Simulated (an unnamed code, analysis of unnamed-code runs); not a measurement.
# Na3CrF6 (P2_1/c): a line between two Cr sites for an added hole

Aim: the energy barrier that a trapped hole meets when it moves from one Cr atom to another one nearby in Na3CrF6 (P2_1/c). The model is a cell of 80 host atoms.

Program: the unnamed code. Level of theory: plane-wave PAW DFT, PBEsol+U; relaxation of all atoms of a supercell at fixed charge in a uniform background; PAW set soft_1. Results are calculated unless marked as measured.

## Step 1: Starting point

The cell holds 80 atoms: 24 Na, 8 Cr and 48 F. Its edges and angles: a = 14.626 Å, b = 9.765 Å, c = 14.626 Å, α = 131.5°, β = 133.9°, γ = 78.2°. It derives from Na3CrF6 (space group P2_1/c). Nearest the centre at fractional (0.500, 0.500, 0.500): F60 at 1.61 Å, F49 at 1.61 Å, Na9 at 1.96 Å, Na4 at 1.96 Å, F34 at 2.47 Å, F43 at 2.47 Å, Cr28 at 2.74 Å, Cr27 at 2.74 Å.

Hubbard terms: Cr d 5.0 eV. They were chosen, not fitted, to curb self-interaction in the shells named, the trial site's among them. The two sites are Cr28 and Cr27. The cell's shortest repeat is 9.8 Å. The host's moments were started antiferromagnetic in the unit cell, high spin; both sites carry the same spin direction.

## Step 2: The cell without the carrier

The neutral cell is relaxed first, from small random displacements, so that bond lengths and moments with the carrier can be set beside those of a relaxed cell without it.

Contents of neutral.relax/input.yaml:

```yaml
crystal:
  lattice:
    - [-10.88061089, 5.72153369, 7.92366829]
    - [0.07475951, -5.72153368, 7.91327245]
    - [10.88061089, 5.72153368, -7.92366828]
  atoms:
    - { symbol: Na, position: [0.150905, 0.234627, 0.641883] }
    - { symbol: Na, position: [0.150905, 0.734627, 0.141883] }
    - { symbol: Na, position: [0.650905, 0.234627, 0.141883] }
    - { symbol: Na, position: [0.650905, 0.734627, 0.641883] }
    - { symbol: Na, position: [0.407256, 0.015373, 0.666278] }
    - { symbol: Na, position: [0.407256, 0.515373, 0.166278] }
    - { symbol: Na, position: [0.907256, 0.015373, 0.166278] }
    - { symbol: Na, position: [0.907256, 0.515373, 0.666278] }
    - { symbol: Na, position: [0.349095, 0.265373, 0.358117] }
    - { symbol: Na, position: [0.349095, 0.765373, 0.858117] }
    - { symbol: Na, position: [0.849095, 0.265373, 0.858117] }
    - { symbol: Na, position: [0.849095, 0.765373, 0.358117] }
    - { symbol: Na, position: [0.092744, 0.484627, 0.333722] }
    - { symbol: Na, position: [0.092744, 0.984627, 0.833722] }
    - { symbol: Na, position: [0.592744, 0.484627, 0.833722] }
    - { symbol: Na, position: [0.592744, 0.984627, 0.333722] }
    - { symbol: Na, position: [0.25, 0.25, 0.5] }
    - { symbol: Na, position: [0.25, 0.75, 0.0] }
    - { symbol: Na, position: [0.75, 0.25, 0.0] }
    - { symbol: Na, position: [0.75, 0.75, 0.5] }
    - { symbol: Na, position: [0.25, 0.0, 0.75] }
    - { symbol: Na, position: [0.25, 0.5, 0.25] }
    - { symbol: Na, position: [0.75, 0.0, 0.25] }
    - { symbol: Na, position: [0.75, 0.5, 0.75] }
    - { symbol: Cr, position: [0.0, 0.25, 0.75], spin: 3.0 }
    - { symbol: Cr, position: [0.0, 0.75, 0.25], spin: 3.0 }
    - { symbol: Cr, position: [0.5, 0.25, 0.25], spin: 3.0 }
    - { symbol: Cr, position: [0.5, 0.75, 0.75], spin: 3.0 }
    - { symbol: Cr, position: [0.0, 0.0, 0.0], spin: -3.0 }
    - { symbol: Cr, position: [0.0, 0.5, 0.5], spin: -3.0 }
    - { symbol: Cr, position: [0.5, 0.0, 0.5], spin: -3.0 }
    - { symbol: Cr, position: [0.5, 0.5, 0.0], spin: -3.0 }
    - { symbol: F, position: [0.324788, 0.092069, 0.990472] }
    - { symbol: F, position: [0.324788, 0.592069, 0.490472] }
    - { symbol: F, position: [0.824788, 0.092069, 0.490472] }
    - { symbol: F, position: [0.824788, 0.592069, 0.990472] }
    - { symbol: F, position: [0.398402, 0.157931, 0.482719] }
    - { symbol: F, position: [0.398402, 0.657931, 0.982719] }
    - { symbol: F, position: [0.898402, 0.157931, 0.982719] }
    - { symbol: F, position: [0.898402, 0.657931, 0.482719] }
    - { symbol: F, position: [0.175212, 0.407931, 0.009528] }
    - { symbol: F, position: [0.175212, 0.907931, 0.509528] }
    - { symbol: F, position: [0.675212, 0.407931, 0.509528] }
    - { symbol: F, position: [0.675212, 0.907931, 0.009528] }
    - { symbol: F, position: [0.101598, 0.342069, 0.517281] }
    - { symbol: F, position: [0.101598, 0.842069, 0.017281] }
    - { symbol: F, position: [0.601598, 0.342069, 0.017281] }
    - { symbol: F, position: [0.601598, 0.842069, 0.517281] }
    - { symbol: F, position: [0.436783, 0.44483, 0.329397] }
    - { symbol: F, position: [0.436783, 0.94483, 0.829397] }
    - { symbol: F, position: [0.936783, 0.44483, 0.829397] }
    - { symbol: F, position: [0.936783, 0.94483, 0.329397] }
    - { symbol: F, position: [0.384567, 0.30517, 0.741953] }
    - { symbol: F, position: [0.384567, 0.80517, 0.241953] }
    - { symbol: F, position: [0.884567, 0.30517, 0.241953] }
    - { symbol: F, position: [0.884567, 0.80517, 0.741953] }
    - { symbol: F, position: [0.063217, 0.05517, 0.670603] }
    - { symbol: F, position: [0.063217, 0.55517, 0.170603] }
    - { symbol: F, position: [0.563217, 0.05517, 0.170603] }
    - { symbol: F, position: [0.563217, 0.55517, 0.670603] }
    - { symbol: F, position: [0.115433, 0.19483, 0.258047] }
    - { symbol: F, position: [0.115433, 0.69483, 0.758047] }
    - { symbol: F, position: [0.615433, 0.19483, 0.758047] }
    - { symbol: F, position: [0.615433, 0.69483, 0.258047] }
    - { symbol: F, position: [0.141975, 0.166152, 0.082568] }
    - { symbol: F, position: [0.141975, 0.666152, 0.582568] }
    - { symbol: F, position: [0.641975, 0.166152, 0.582568] }
    - { symbol: F, position: [0.641975, 0.666152, 0.082568] }
    - { symbol: F, position: [0.416416, 0.083848, 0.225823] }
    - { symbol: F, position: [0.416416, 0.583848, 0.725823] }
    - { symbol: F, position: [0.916416, 0.083848, 0.725823] }
    - { symbol: F, position: [0.916416, 0.583848, 0.225823] }
    - { symbol: F, position: [0.358025, 0.333848, 0.917432] }
    - { symbol: F, position: [0.358025, 0.833848, 0.417432] }
    - { symbol: F, position: [0.858025, 0.333848, 0.417432] }
    - { symbol: F, position: [0.858025, 0.833848, 0.917432] }
    - { symbol: F, position: [0.083584, 0.416152, 0.774177] }
    - { symbol: F, position: [0.083584, 0.916152, 0.274177] }
    - { symbol: F, position: [0.583584, 0.416152, 0.274177] }
    - { symbol: F, position: [0.583584, 0.916152, 0.774177] }
basis:
  ecutwfc: 420
  xc_grid: 2
hamiltonian:
  xc: pbesol
  hubbard:
    sites: [{ species: Cr, l: d, u_eff: 5.0 }]
    projectors: ortho-atomic
  pseudopotentials: { kind: paw, paw: { folder: soft_1 }, xc_functional: pbe }
kpoints:
  mp_grid: { grid: [1, 1, 1] }
magnetization:
  spin_polarized: true
  initial_magnetization: 0
  spin_locking: { lock_magnetization: hard }
scf:
  occupations: { method: fermi_dirac, width: 0.01 }
  max_iter: 120
  lower_state_search: "off"
output:
  forces: true
relax:
  f_tol: 0.02
  max_steps: 70
  random_displacement: { amplitude: 0.04, seed: 9438 }
checkpoint:
  write: "../neutral.relax.run"
  compress: false
  write_wavefunctions: true
  write_every: 100000
```

Launch:

```console
dft run input.yaml --threads 8 --pin off --max-ram 17899MiB --backend cpu --events-out ev --progress --plain --runs-dir out
```

Numbers of over 12 decimals in the logs are rounded to 6 here.

The program printed:

```text
[... repeated set-up lines and file paths are left out, and long positions are rounded to six places ...]
Engine: dft, aarch64-unknown-linux-gnu
Pseudopotentials: kind: paw
Pseudopotential: Na, paw, valence charge 9, recommended cutoff 420 eV (normal), soft_1/Na.paw
Pseudopotential: Cr, paw, valence charge 14, recommended cutoff 420 eV (normal), soft_1/Cr.paw
Pseudopotential: F, paw, valence charge 7, recommended cutoff 420 eV (normal), soft_1/F.paw
Functional definition: PBEsol
  exchange = pbesol_x
  correlation = pbesol_c
Crystal: 80 atoms, lattice volume = 992.041 Å³
Basis set: ecut = 420 eV, 19413 PW (Γ), exchange–correlation on 200×144×200 points (8 copies of the dense FFT grid, shifted against one another)
Bands: 412, of which v1, the nominal top of the filled ones, is band 332 counted from 1 (331 counted from 0)
Symmetry: 1 space group operations
k-points: 1
Non-local potential: Na, projectors of the file, l = 0: 3, l = 1: 2, l = 2: 1
Non-local potential: Cr, projectors of the file, l = 0: 3, l = 1: 2, l = 2: 3, l = 3: 1
Non-local potential: F, projectors of the file, l = 0: 2, l = 1: 2, l = 2: 1
PAW form: soft (Blöchl's): semilocal exchange-correlation on the pseudo side does not see the compensation charge
PAW frozen core: Na, regenerated for the run's functional, and the local potential with it (the file was generated under x = pbe(κ = 0.804, μ = 0.219515), c = pbe(β = 0.066725))
PAW frozen core: Cr, regenerated for the run's functional, and the local potential with it (the file was generated under x = pbe(κ = 0.804, μ = 0.219515), c = pbe(β = 0.066725))
[...]
atom  43  F      0.00068082    -0.00029884     0.00603348
  [... 5 atoms left out ...]
  atom  49  F     -0.01122176     0.00489844    -0.00062496
  [... 10 atoms left out ...]
  atom  60  F      0.00480130     0.00026773    -0.00239096
  [... 8 atoms left out ...]
  atom  69  F      0.00184121    -0.00591815     0.00237080
  [... 10 atoms left out ...]
  atom  80  F     -0.00203865    -0.00074743     0.00026892
  max |Σ_I F_I| component: 4.98e-5 eV/Å
--- Band table (eV) ---
  k-point 0 ↑: bands = ["-69.0587", "-69.0581", "-69.0546", "-69.0528", [... 404 left out ...] "15.0524", "15.2334", "15.2875", "15.2907"]
  k-point 0 ↓: bands = ["-69.0568", "-69.0546", "-69.0544", "-69.0537", [... 404 left out ...] "15.0525", "15.2348", "15.2864", "15.2906"]
Occupation matrices written to <dir>
--- Relaxed structure (4 steps of the walk, 4 accepted, 0 SCFs on fresh bases) ---
  F+E_penalty+E_count = -100701.65015029 eV   max|allowed force component| = 1.122e-2 eV/Å
  atoms:
    - { symbol: Na, position: [0.149755, 0.232657, 0.640493] }
    - { symbol: Na, position: [0.150299, 0.733829, 0.140874] }
    [... 1 atom left out ...]
    - { symbol: Na, position: [0.650728, 0.734409, 0.641295] }
[...]
- { symbol: Na, position: [0.348664, 0.264350, 0.356944] }
[...]
- { symbol: Cr, position: [0.499615, 0.249647, 0.249379] }
    - { symbol: Cr, position: [0.499512, 0.749390, 0.748984] }
[...]
- { symbol: F, position: [0.323955, 0.591807, 0.489398] }
[...]
- { symbol: F, position: [0.675207, 0.407158, 0.508989] }
    [... 5 atoms left out ...]
    - { symbol: F, position: [0.436447, 0.444595, 0.329531] }
    [... 10 atoms left out ...]
    - { symbol: F, position: [0.562528, 0.554113, 0.668975] }
    [... 8 atoms left out ...]
    - { symbol: F, position: [0.416382, 0.082596, 0.225088] }
    [... 10 atoms left out ...]
    - { symbol: F, position: [0.583286, 0.916007, 0.773448] }
[key lines of the parts left out:]
SCF converged after 6 iterations
Magnetization: 0.0000 μB (332.0000 up, 332.0000 down)
Free energy (F): -100701.650150 eV
Fermi energy:    4.678206 (↑ 4.677716, ↓ 4.678719) eV
```

The job ended after 43 s (8 threads of Arm Neoverse V2, shared host; peak memory 2.8 GiB).

The largest displacement from an ideal site is 0.016 Å.

(Part 1 of 3 ends here.)

[Logs are printed without paths, hosts, clocks, repeated set-up lines and the standing remarks that a program may print on its own settings, such as how far it seeks lower states.]

[Hosts, paths, dates, database ids (printed as entryN), source tags and the programs' standing remarks are cut or masked in the printed files.]
